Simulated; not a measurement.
# Calculated records

```
! title: Simulated STM of Rh(100)-(3x1)-Bi surface alloy
! method: plane-wave DFT, PBE, built-in PAW; Tersoff-Hamann images (and 1 further level or step)
! program: unnamed code
! settings of one run: cutoff 420 eV, 8×22×1 k-mesh, Fermi-Dirac occupations, smearing width 0.05 eV, surface Rh(100)-(3x1)-Bi surface alloy, biases (-0.05, -0.4, -1.2, 0.05, 0.4, 1.2) V, heights (3.5) Å
! cost: 4 runs, 5.4 min in all on 4 threads of Intel Xeon Platinum 8223CL at 3.00GHz (Skylake/Cascade Lake), shared host (the runs of this entry)
! notes: The program’s warnings: published levels not confirmed and xc potential rough in thin density. Windows of 0.1 eV or less hold few states of the mesh, so their images are sensitive to sampling. The in-plane cell was held at the value typed in, not relaxed. Spin-orbit coupling is left out, which matters for the bands of elements this heavy.
! work function: 4.25 eV
! filled states, sample bias -0.05 V, setpoint the mean density at 3.5 Å: corrugation 0.52 Å, highest over Bi
! filled states, sample bias -0.4 V, setpoint the mean density at 3.5 Å: corrugation 0.41 Å, highest over Bi
! filled states, sample bias -1.2 V, setpoint the mean density at 3.5 Å: corrugation 0.22 Å, highest over Bi
! empty states, sample bias +0.05 V, setpoint the mean density at 3.5 Å: corrugation 0.57 Å, highest over Bi
! empty states, sample bias +0.4 V, setpoint the mean density at 3.5 Å: corrugation 0.36 Å, highest over Bi
! empty states, sample bias +1.2 V, setpoint the mean density at 3.5 Å: corrugation 0.64 Å, highest over Bi
CELL_PARAMETERS angstrom
8.06102 0.00000 0.00000
0.00000 2.68701 0.00000
0.00000 0.00000 23.09600
ATOMIC_POSITIONS crystal
Rh 0.16667 0.50000 0.36803
Rh 0.50000 0.50000 0.36803
Rh 0.83333 0.50000 0.36803
Rh 0.00000 0.00000 0.45029
Rh 0.33333 0.00000 0.45029
Rh 0.66667 0.00000 0.45029
Rh 0.16667 0.50000 0.53284
Rh 0.50267 0.50000 0.53373
Rh 0.83066 0.50000 0.53373
Rh 0.00444 0.00000 0.61446
Rh 0.32889 0.00000 0.61446
Bi 0.66667 0.00000 0.63914
```

[Logs are printed without paths, hosts, clocks, repeated set-up lines and the standing remarks that a program may print on its own settings, such as how far it seeks lower states.]

[Hosts, paths, dates, database ids (printed as entryN), source tags and the programs' standing remarks are cut or masked in the printed files.]
